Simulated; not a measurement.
## Spin valve Rh(100) / 4 Fe(100) / 4 Rh(100) / 4 Fe(100) / Rh(100) and its spacer series

Aim: conductance with parallel and antiparallel films against the spacer's thickness, first Rh(100) / 4 Fe(100) / 4 Rh(100) / 4 Fe(100) / Rh(100).

Method: plane-wave DFT, PBE, PAW files, collinear spin; ballistic transport by layer matching (Landauer), zero bias; PAW set soft_1.

Most raw output is cut from this account.

In doubt: warnings of the run leave room for a lower electronic state (steps 2, 7), so energies may not be the lowest and differences between runs may mislead.

### Step 1. The starting structure

The cell holds 20 atoms: 12 Rh and 8 Fe. Its edges and angles: a = 2.689 Å, b = 2.689 Å, c = 35.846 Å, α = 90.0°, β = 90.0°, γ = 90.0°. It derives from Rh and Fe. Regions: lead, 8 atoms (8 Rh); films, 12 atoms (8 Fe and 4 Rh). The structure is stacked along c, and the current runs across the ab planes.

### Step 2. Parallel, 4-layer spacer

Two magnetic films with parallel starting moments sit in the lead. A narrow smearing and a dense mesh are used since the coupling energy is a small difference of large numbers. Energies from -0.27 to 0.27 eV in steps of 0.036 eV cover the slope of the Fermi function at 300 K, so the program can form a conductance.

Input file input.yaml:

```yaml
crystal:
  lattice:
    - [2.6891977995, 0.0, 0.0]
    - [0.0, 2.6891977995, 0.0]
    - [0.0, 0.0, 35.8463775762]
  atoms:
    - { symbol: Rh, position: [0.0, 0.0, 0.0265236006] }
    - { symbol: Rh, position: [0.5, 0.5, 0.0795708017] }
    - { symbol: Rh, position: [0.0, 0.0, 0.1326180028] }
    - { symbol: Rh, position: [0.5, 0.5, 0.1856652039] }
    - { symbol: Fe, position: [0.0, 0.0, 0.2349034036], spin: 3.0 }
    - { symbol: Fe, position: [0.5, 0.5, 0.2803326019], spin: 3.0 }
    - { symbol: Fe, position: [0.0, 0.0, 0.3257618003], spin: 3.0 }
    - { symbol: Fe, position: [0.5, 0.5, 0.3711909986], spin: 3.0 }
    - { symbol: Rh, position: [0.0, 0.0, 0.4204291983] }
    - { symbol: Rh, position: [0.5, 0.5, 0.4734763994] }
    - { symbol: Rh, position: [0.0, 0.0, 0.5265236006] }
    - { symbol: Rh, position: [0.5, 0.5, 0.5795708017] }
    - { symbol: Fe, position: [0.0, 0.0, 0.6288090014], spin: 3.0 }
    - { symbol: Fe, position: [0.5, 0.5, 0.6742381997], spin: 3.0 }
    - { symbol: Fe, position: [0.0, 0.0, 0.7196673981], spin: 3.0 }
    - { symbol: Fe, position: [0.5, 0.5, 0.7650965964], spin: 3.0 }
    - { symbol: Rh, position: [0.0, 0.0, 0.8143347961] }
    - { symbol: Rh, position: [0.5, 0.5, 0.8673819972] }
    - { symbol: Rh, position: [0.0, 0.0, 0.9204291983] }
    - { symbol: Rh, position: [0.5, 0.5, 0.9734763994] }
magnetization:
  spin_polarized: true
kpoints:
  mp_grid: { grid: [15, 15, 1] }
hamiltonian:
  xc: pbe
  pseudopotentials: { kind: paw, paw: { folder: soft_1 } }
scf:
  occupations: { method: fermi_dirac, width: 0.05 }
output:
  transmission:
    leads: [[0, 1]]
    kmesh: [24, 24]
    e_range: [-0.27, 0.27]
    de: 0.036
  write_potential: true
  write_density: true
  volumetric_format: npy
```

Run with:

```
dft run input.yaml --threads 8 --pin off --max-ram 15360MiB --backend cpu --events-out ev --progress --plain --runs-dir out
```

Elapsed: 4.5 min, on 8 threads of Intel Xeon at 2.70GHz, shared host; peak memory 4 GiB.

This step gave:

```
free energy                                                                : -112678.6896 eV
energy at zero smearing                                                    : -112678.5881 eV
Fermi energy                                                               : 20.74 eV
magnetization                                                              : 20.42 μB
absolute magnetization                                                     : 22.38 μB
cell area                                                                  : 7.232 Å²
step of the lead's potential                                               : 10.4 meV
ballistic conductance of the lead                                          : 2.32e15 S/m²
estimated errors of the lead's conductance                                 : 0, 6.3, 0.1 % (band edges, k-mesh, distance from neutral)
lead conductance per cell                                                  : 2.168 G₀
conductance of the junction                                                : 5.68e14 S/m²
junction conductance per cell                                              : 0.5306 G₀
estimated errors of the junction's conductance                             : 0.6, 0.5, 7.9, 3106, 0.7 % (energy step, band edges, k-mesh, leads' steps, distance from neutral)
area resistance that the stack adds (contact term taken off, spin by spin) : 1.254 fΩ m²
```

Per spin. Transmission, zone mean against energy, zero at the Fermi level:

```csv
energy (eV),T up,T down
-0.270,0.747,0.289
-0.234,0.735,0.290
-0.198,0.730,0.330
-0.162,0.670,0.306
-0.126,0.751,0.282
-0.090,0.754,0.284
-0.054,0.776,0.332
-0.018,0.778,0.370
0.018,0.701,0.303
0.054,0.682,0.366
0.090,0.698,0.338
0.126,0.709,0.323
0.162,0.722,0.332
0.198,0.734,0.422
0.234,0.711,0.387
0.270,0.687,0.389
```

Per spin. Open channels, zone mean against energy, zero at the Fermi level:

```csv
energy (eV),lead up,lead down
-0.270,2.10,2.10
-0.234,2.15,2.12
-0.198,2.17,2.17
-0.162,2.15,2.13
-0.126,2.19,2.16
-0.090,2.17,2.17
-0.054,2.18,2.17
-0.018,2.12,2.15
0.018,2.15,2.17
0.054,2.17,2.18
0.090,2.26,2.22
0.126,2.33,2.33
0.162,2.38,2.38
0.198,2.38,2.42
0.234,2.39,2.36
0.270,2.33,2.33
```

Transmission over k1 and k2. At -0.0180 eV from the Fermi level (the log's summary may quote the solved energy on the other side of it), spin up.

Ten even steps from '_' (0.00) to '@' (1.98):
```
%%%%++@@++..::..________##________..::..++@@++%%
%%++==**==__==____::::--__--::::____==__==**==++
@@@@**--::--====++++==::__::==++++====--::--**@@
**++==::--==++--++__++::::::++__++--++==--::==++
__..__--==%%**====++==--++--==++====**%%==--__..
__::====++**++==++++==--@@--==++++==++**++====::
**..__==--====++++%%==::==::==%%++++====--==__..
______++++==++++++++==::++::==++++++++==++++____
____::++__++++%%++++==..++..==++++%%++++__++::__
____::==++==========--::--::--==========++==::__
%%__--::::----::::..::==++==::..::::----::::--__
__##____::++@@==++++--++++++--++++==@@++::____##
%%__--::::----::::..::==++==::..::::----::::--__
____::==++==========--::--::--==========++==::__
____::++__++++%%++++==..++..==++++%%++++__++::__
______++++==++++++++==::++::==++++++++==++++____
**..__==--====++++%%==::==::==%%++++====--==__..
__::====++**++==++++==--@@--==++++==++**++====::
__..__--==%%**====++==--++--==++====**%%==--__..
**++==::--==++--++__++::::::++__++--++==--::==++
@@@@**--::--====++++==::__::==++++====--::--**@@
%%++==**==__==____::::--__--::::____==__==**==++
%%%%++@@++..::..________##________..::..++@@++%%
@@%%%%@@**____**______%%__%%______**____**@@%%%%
```
Columns: k1 (b1) from -0.5 to 0.458; rows upwards: k2 (b2) from -0.5 to 0.458.

Open channels over k1 and k2. At -0.0180 eV from the Fermi level (the log's summary may quote the solved energy on the other side of it), spin up.

Ten even steps from '0' (0.00) to '9' (4.00):
```
999552225555955552225599
997720222555555522202779
557557777795559777775575
552522222277977222222525
020725555555555555552702
022725555555555555552722
522725555555555555552722
552725555555555555552725
555725555557775555552755
555975555579997555557955
555575555799999755557555
995595555799999755559559
555575555799999755557555
555975555579997555557955
555725555557775555552755
552725555555555555552725
522725555555555555552722
022725555555555555552722
020725555555555555552702
552522222277977222222525
557557777795559777775575
997720222555555522202779
999552225555955552225599
999550055555955555005599
```
Columns: k1 (b1) from -0.5 to 0.458; rows upwards: k2 (b2) from -0.5 to 0.458.

The lead's potential steps by 10 meV from period to period, small in itself. The program estimates the junction's conductance to 7.9 % from the k-mesh, 0.7 % from the leads' distance from neutral and 3106 % from their steps; more lead layers would test the latter.

By hand: 1/G − 1/G_lead = 1/0.5685 − 1/2.322 = 1.33 fΩ m² with G in 10¹⁵ S/m²; the program, which takes the two spins apart, gives 1.25.

### Step 3. Antiparallel, 4-layer spacer, alignment antiparallel

The second film's moments are reversed.

input.yaml, as its differences from that of step 2:

```diff
@@ -18,6 +18,6 @@
     - { symbol: Rh, position: [0.5, 0.5, 0.5795708017] }
-    - { symbol: Fe, position: [0.0, 0.0, 0.6288090014], spin: 3.0 }
-    - { symbol: Fe, position: [0.5, 0.5, 0.6742381997], spin: 3.0 }
-    - { symbol: Fe, position: [0.0, 0.0, 0.7196673981], spin: 3.0 }
-    - { symbol: Fe, position: [0.5, 0.5, 0.7650965964], spin: 3.0 }
+    - { symbol: Fe, position: [0.0, 0.0, 0.6288090014], spin: -3.0 }
+    - { symbol: Fe, position: [0.5, 0.5, 0.6742381997], spin: -3.0 }
+    - { symbol: Fe, position: [0.0, 0.0, 0.7196673981], spin: -3.0 }
+    - { symbol: Fe, position: [0.5, 0.5, 0.7650965964], spin: -3.0 }
     - { symbol: Rh, position: [0.0, 0.0, 0.8143347961] }
@@ -44 +44,2 @@
   volumetric_format: npy
+  elf: true
```

Run time: 5 min. Hardware: 8 threads; peak memory 4.3 GiB.

Numbers from this step:

| Item | Value |
| --- | --- |
| free energy | -112678.7086 eV |
| energy at zero smearing | -112678.6130 eV |
| absolute magnetization | 22.40 μB |
| step of the lead's potential | 12.5 meV |
| lead conductance per cell | 2.167 G₀ |
| conductance of the junction | 3.62e14 S/m² |
| junction conductance per cell | 0.3382 G₀ |
| estimated errors of the junction's conductance | 0.6, 0.2, 10.4, 16, 0.7 % (energy step, band edges, k-mesh, leads' steps, distance from neutral) |
| area resistance that the stack adds (contact term taken off, spin by spin) | 2.329 fΩ m² |

Per spin. Table of transmission, zone mean by energy, zero at the Fermi level:

```csv
energy (eV),T up,T down
-0.270,0.299,0.302
-0.234,0.312,0.312
-0.198,0.349,0.349
-0.162,0.346,0.356
-0.126,0.330,0.331
-0.090,0.326,0.326
-0.054,0.356,0.361
-0.018,0.351,0.350
0.018,0.342,0.341
0.054,0.295,0.295
0.090,0.330,0.328
0.126,0.301,0.300
0.162,0.333,0.334
0.198,0.321,0.320
0.234,0.349,0.348
0.270,0.325,0.325
```

Transmission over k1 and k2. At -0.0180 eV from the Fermi level (the log's summary may quote the solved energy on the other side of it), spin up.

Ten even steps from '0' (0.00) to '9' (1.79):
```
982000000000500000000028
524000000000000000000042
000001101124042110110000
000000001054045010000000
000105344054045044350100
000103455351015355430100
000004555241014255540000
000114554310001345541100
000100323014041032300100
000255541135453114555200
100444110454245401144400
050000000042024000000005
100444110454245401144400
000255541135453114555200
000100323014041032300100
000114554310001345541100
000004555241014255540000
000103455351015355430100
000105344054045044350100
000000001054045010000000
000001101124042110110000
524000000000000000000042
982000000000500000000028
995000000001010000000059
```
Columns: k1 (b1) from -0.5 to 0.458; rows upwards: k2 (b2) from -0.5 to 0.458.

Transmission over k1 and k2. At -0.0180 eV from the Fermi level (the log's summary may quote the solved energy on the other side of it), spin down.

Ten even steps from '0' (0.00) to '9' (1.80):
```
982000000000500000000028
524000000000000000000042
000001101124042110110000
000000001054045010000000
000105344054045044350100
000103455351015355430100
000004555241014255540000
000114554310001345541100
000100323014041032300100
000255541135553114555200
100444110454245401144400
050000000052025000000005
100444110454245401144400
000255541135553114555200
000100323014041032300100
000114554310001345541100
000004555241014255540000
000103455351015355430100
000105344054045044350100
000000001054045010000000
000001101124042110110000
524000000000000000000042
982000000000500000000028
995000000001010000000059
```
Columns: k1 (b1) from -0.5 to 0.458; rows upwards: k2 (b2) from -0.5 to 0.458.

Spin density in the ca plane at fractional y = 0.000, with atoms of Rh and Fe within 0.2 Å of it.

Ten even steps from '0' (-4.4 e/Å³) to '9' (0.1 e/Å³), each cell a mean:
```
99999999999999999999999832799999832799999999
99999999999999999999999987999999987999999999
99999999999999999999999999999999999999999999
99999999999999999999999999999999999999999999
99999999999999999999999999999999999999999999
99999999999999999999999988999999988999999999
99999999999999999999999865899999855899999999
99999999999999999999999710699999710699999999
```
Columns run along c (16.0 Å, from fractional 0.38 to 0.83 of the cell), rows up along a (2.7 Å). Atoms in or near the plane, at fractional coordinates: Rh at (0.42, 0.00), Rh at (0.53, 0.00), Fe at (0.63, 0.00), Fe at (0.72, 0.00), Rh at (0.81, 0.00).

Valence density in the ca plane at fractional y = 0.000, with atoms of Rh and Fe within 0.2 Å of it. It is the smooth field of the valence electrons, not physical close to the nuclei.

Ten steps, logarithmic in the rise over the least value, from '0' (0 e/Å³) to '9' (28 e/Å³), each cell a mean:
```
00003797300004797300003677520000157774100003
00002464200002464100002465410000135652000001
00000121000000121000001232100000012321000000
01100000000000000000000111000110001110001100
00000011000000010000000111100000011110000000
00001343100001343100001344310000124542000001
00003686300003686200003677520000146763100002
00004898400014898400014788620000257874100004
```
Columns run along c (16.0 Å, from fractional 0.17 to 0.62 of the cell), rows up along a (2.7 Å). Atoms in or near the plane, at fractional coordinates: Fe at (0.23, 0.00), Fe at (0.33, 0.00), Rh at (0.42, 0.00), Rh at (0.53, 0.00).

Electrostatic potential energy in the ca plane at fractional y = 0.000, with atoms of Rh and Fe within 0.2 Å of it. With pseudopotentials it is smooth inside the atoms' cores, unlike the true potential.

Ten even steps from '0' (-53 eV) to '9' (23 eV), each cell a mean:
```
62003799998400159999962226999963226999962003
85235899999732479999985457999985458999985235
98778999999977899999998789999998789999998778
99999999999999999999999999999999999999999999
99889999999988999999999999999999999999999889
96457999999854689999986568999986568999996457
73014899999510269999973236999973236999973014
61002799998300049999952125999952125999961002
```
Columns run along c (16.0 Å, from fractional 0.00 to 0.45 of the cell; values clipped at the 3rd and 97th percentile), rows up along a (2.7 Å). Atoms in or near the plane, at fractional coordinates: Rh at (0.03, 0.00), Rh at (0.13, 0.00), Fe at (0.23, 0.00), Fe at (0.33, 0.00), Rh at (0.42, 0.00).

The conductance of the junction is 3.6e14 S/m², 36 % under the 5.7e14 S/m² of the last finished run.

### Step 4. Magnetoresistance, 4-layer spacer

This step: plane-wave DFT, PBE, PAW files, collinear spin; ballistic transport by layer matching (Landauer), zero bias; (parallel - antiparallel) / antiparallel conductance; PAW set soft_1.

Numbers from this step:

```yaml
parallel: 5.68e14
antiparallel: 3.62e14
magnetoresistance: 56.89 %
```

Parallel films pass 0.568 and antiparallel ones 0.362×10¹⁵ S/m², a magnetoresistance of 57 %: one spin passes both films easily only when they are parallel.

### Step 5. Coupling energy, 4-layer spacer

This step: plane-wave DFT, PBE, PAW files, collinear spin; ballistic transport by layer matching (Landauer), zero bias; (E parallel - E antiparallel) / 2A, printed in mJ/m^2; PAW set soft_1.

Numbers from this step:

- E parallel less E antiparallel: 0.02490 eV
- coupling of the two films: 27.58 mJ/m²

The antiparallel state lies lower, by 25 meV per cell.

### Step 6. Parallel, 5-layer spacer, spacer layers 5

The spacer grows to 5 layers, parallel moments first.

This step: plane-wave DFT, PBE, PAW files, collinear spin; ballistic transport by layer matching (Landauer), zero bias; PAW set soft_1.

System of this step: Rh(100) / 4 Fe(100) / 5 Rh(100) / 4 Fe(100) / Rh(100). The cell holds 22 atoms: 14 Rh and 8 Fe. Cell: a = 2.689 Å, b = 2.689 Å, c = 39.649 Å, α = 90.0°, β = 90.0°, γ = 90.0°. It derives from Rh and Fe. Regions: lead, 9 atoms (9 Rh); films, 13 atoms (8 Fe and 5 Rh). The structure is stacked along c, and the current runs across the ab planes.

Input file input.yaml:

```yaml
crystal:
  lattice:
    - [2.6891977995, 0.0, 0.0]
    - [0.0, 2.6891977995, 0.0]
    - [0.0, 0.0, 39.6494775762]
  atoms:
    - { symbol: Rh, position: [0.0, 0.0, 0.0239795089] }
    - { symbol: Rh, position: [0.5, 0.5, 0.0719385267] }
    - { symbol: Rh, position: [0.0, 0.0, 0.1198975444] }
    - { symbol: Rh, position: [0.5, 0.5, 0.1678565622] }
    - { symbol: Fe, position: [0.0, 0.0, 0.2123719306], spin: 3.0 }
    - { symbol: Fe, position: [0.5, 0.5, 0.2534436494], spin: 3.0 }
    - { symbol: Fe, position: [0.0, 0.0, 0.2945153683], spin: 3.0 }
    - { symbol: Fe, position: [0.5, 0.5, 0.3355870872], spin: 3.0 }
    - { symbol: Rh, position: [0.0, 0.0, 0.3801024556] }
    - { symbol: Rh, position: [0.5, 0.5, 0.4280614733] }
    - { symbol: Rh, position: [0.0, 0.0, 0.4760204911] }
    - { symbol: Rh, position: [0.5, 0.5, 0.5239795089] }
    - { symbol: Rh, position: [0.0, 0.0, 0.5719385267] }
    - { symbol: Fe, position: [0.5, 0.5, 0.616453895], spin: 3.0 }
    - { symbol: Fe, position: [0.0, 0.0, 0.6575256139], spin: 3.0 }
    - { symbol: Fe, position: [0.5, 0.5, 0.6985973328], spin: 3.0 }
    - { symbol: Fe, position: [0.0, 0.0, 0.7396690517], spin: 3.0 }
    - { symbol: Rh, position: [0.5, 0.5, 0.78418442] }
    - { symbol: Rh, position: [0.0, 0.0, 0.8321434378] }
    - { symbol: Rh, position: [0.5, 0.5, 0.8801024556] }
    - { symbol: Rh, position: [0.0, 0.0, 0.9280614733] }
    - { symbol: Rh, position: [0.5, 0.5, 0.9760204911] }
magnetization:
  spin_polarized: true
kpoints:
  mp_grid: { grid: [15, 15, 1] }
hamiltonian:
  xc: pbe
  pseudopotentials: { kind: paw, paw: { folder: soft_1 } }
scf:
  occupations: { method: fermi_dirac, width: 0.05 }
output:
  transmission:
    leads: [[0, 1]]
    kmesh: [24, 24]
    e_range: [-0.27, 0.27]
    de: 0.036
  write_potential: true
  write_density: true
  volumetric_format: npy
```

Wall time 4.1 min (8 threads); peak memory 4.8 GiB.

Numbers from this step:

```yaml
free_energy: -125484.5702 eV
energy_at_zero_smearing: -125484.4636 eV
fermi_energy: 20.90 eV
magnetization: 20.21 μB
absolute_magnetization: 22.37 μB
step_of_the_lead_s_potential: 6.6 meV
lead_conductance_per_cell: 2.168 G₀
conductance_of_the_junction: 5.48e14 S/m²
junction_conductance_per_cell: 0.5118 G₀
estimated_errors_of_the_junction_s_conductance: 0.7, 0.4, 9.1, 13.3, 0.3 % (energy step, band edges, k-mesh, leads' steps, distance from neutral)
area_resistance_that_the_stack_adds_contact_term_taken_off_spin_by_spin: 1.336 fΩ m²
```

Per spin. Table of transmission, zone mean by energy, zero at the Fermi level:

```csv
energy (eV),T up,T down
-0.270,0.741,0.338
-0.234,0.757,0.349
-0.198,0.703,0.346
-0.162,0.675,0.317
-0.126,0.656,0.313
-0.090,0.654,0.324
-0.054,0.699,0.386
-0.018,0.668,0.362
0.018,0.659,0.326
0.054,0.633,0.390
0.090,0.744,0.315
0.126,0.703,0.361
0.162,0.750,0.354
0.198,0.768,0.430
0.234,0.710,0.407
0.270,0.679,0.352
```

The conductance of the junction is 5.5e14 S/m², 51 % over the 3.6e14 S/m² of the last finished run.

### Step 7. Antiparallel, 5-layer spacer, spacer layers 5, alignment antiparallel

input.yaml, as its differences from that of step 6:

```diff
@@ -19,6 +19,6 @@
     - { symbol: Rh, position: [0.0, 0.0, 0.5719385267] }
-    - { symbol: Fe, position: [0.5, 0.5, 0.616453895], spin: 3.0 }
-    - { symbol: Fe, position: [0.0, 0.0, 0.6575256139], spin: 3.0 }
-    - { symbol: Fe, position: [0.5, 0.5, 0.6985973328], spin: 3.0 }
-    - { symbol: Fe, position: [0.0, 0.0, 0.7396690517], spin: 3.0 }
+    - { symbol: Fe, position: [0.5, 0.5, 0.616453895], spin: -3.0 }
+    - { symbol: Fe, position: [0.0, 0.0, 0.6575256139], spin: -3.0 }
+    - { symbol: Fe, position: [0.5, 0.5, 0.6985973328], spin: -3.0 }
+    - { symbol: Fe, position: [0.0, 0.0, 0.7396690517], spin: -3.0 }
     - { symbol: Rh, position: [0.5, 0.5, 0.78418442] }
```

Run time: 5 min. Hardware: 8 threads; peak memory 5.1 GiB; 34 min of CPU time.

This step gave:

```
free energy                                                                : -125484.5652 eV
energy at zero smearing                                                    : -125484.4559 eV
absolute magnetization                                                     : 22.47 μB
step of the lead's potential                                               : 4 meV
lead conductance per cell                                                  : 2.166 G₀
conductance of the junction                                                : 3.49e14 S/m²
junction conductance per cell                                              : 0.3258 G₀
estimated errors of the junction's conductance                             : 1.9, 1.2, 10.3, 9, 0 % (energy step, band edges, k-mesh, leads' steps, distance from neutral)
area resistance that the stack adds (contact term taken off, spin by spin) : 2.434 fΩ m²
```

Per spin. Transmission, zone mean against energy, zero at the Fermi level:

```csv
energy (eV),T up,T down
-0.270,0.281,0.280
-0.234,0.301,0.301
-0.198,0.315,0.315
-0.162,0.335,0.335
-0.126,0.344,0.344
-0.090,0.314,0.314
-0.054,0.317,0.317
-0.018,0.330,0.330
0.018,0.325,0.325
0.054,0.349,0.347
0.090,0.332,0.327
0.126,0.302,0.301
0.162,0.333,0.333
0.198,0.338,0.337
0.234,0.306,0.306
0.270,0.301,0.301
```

The conductance of the junction is 3.5e14 S/m², 36 % under the 5.5e14 S/m² of the last finished run.

[end of part 1 of 2]

[Logs are printed without paths, hosts, clocks, repeated set-up lines and the standing remarks that a program may print on its own settings, such as how far it seeks lower states.]

[Hosts, paths, dates, database ids (printed as entryN), source tags and the programs' standing remarks are cut or masked in the printed files.]
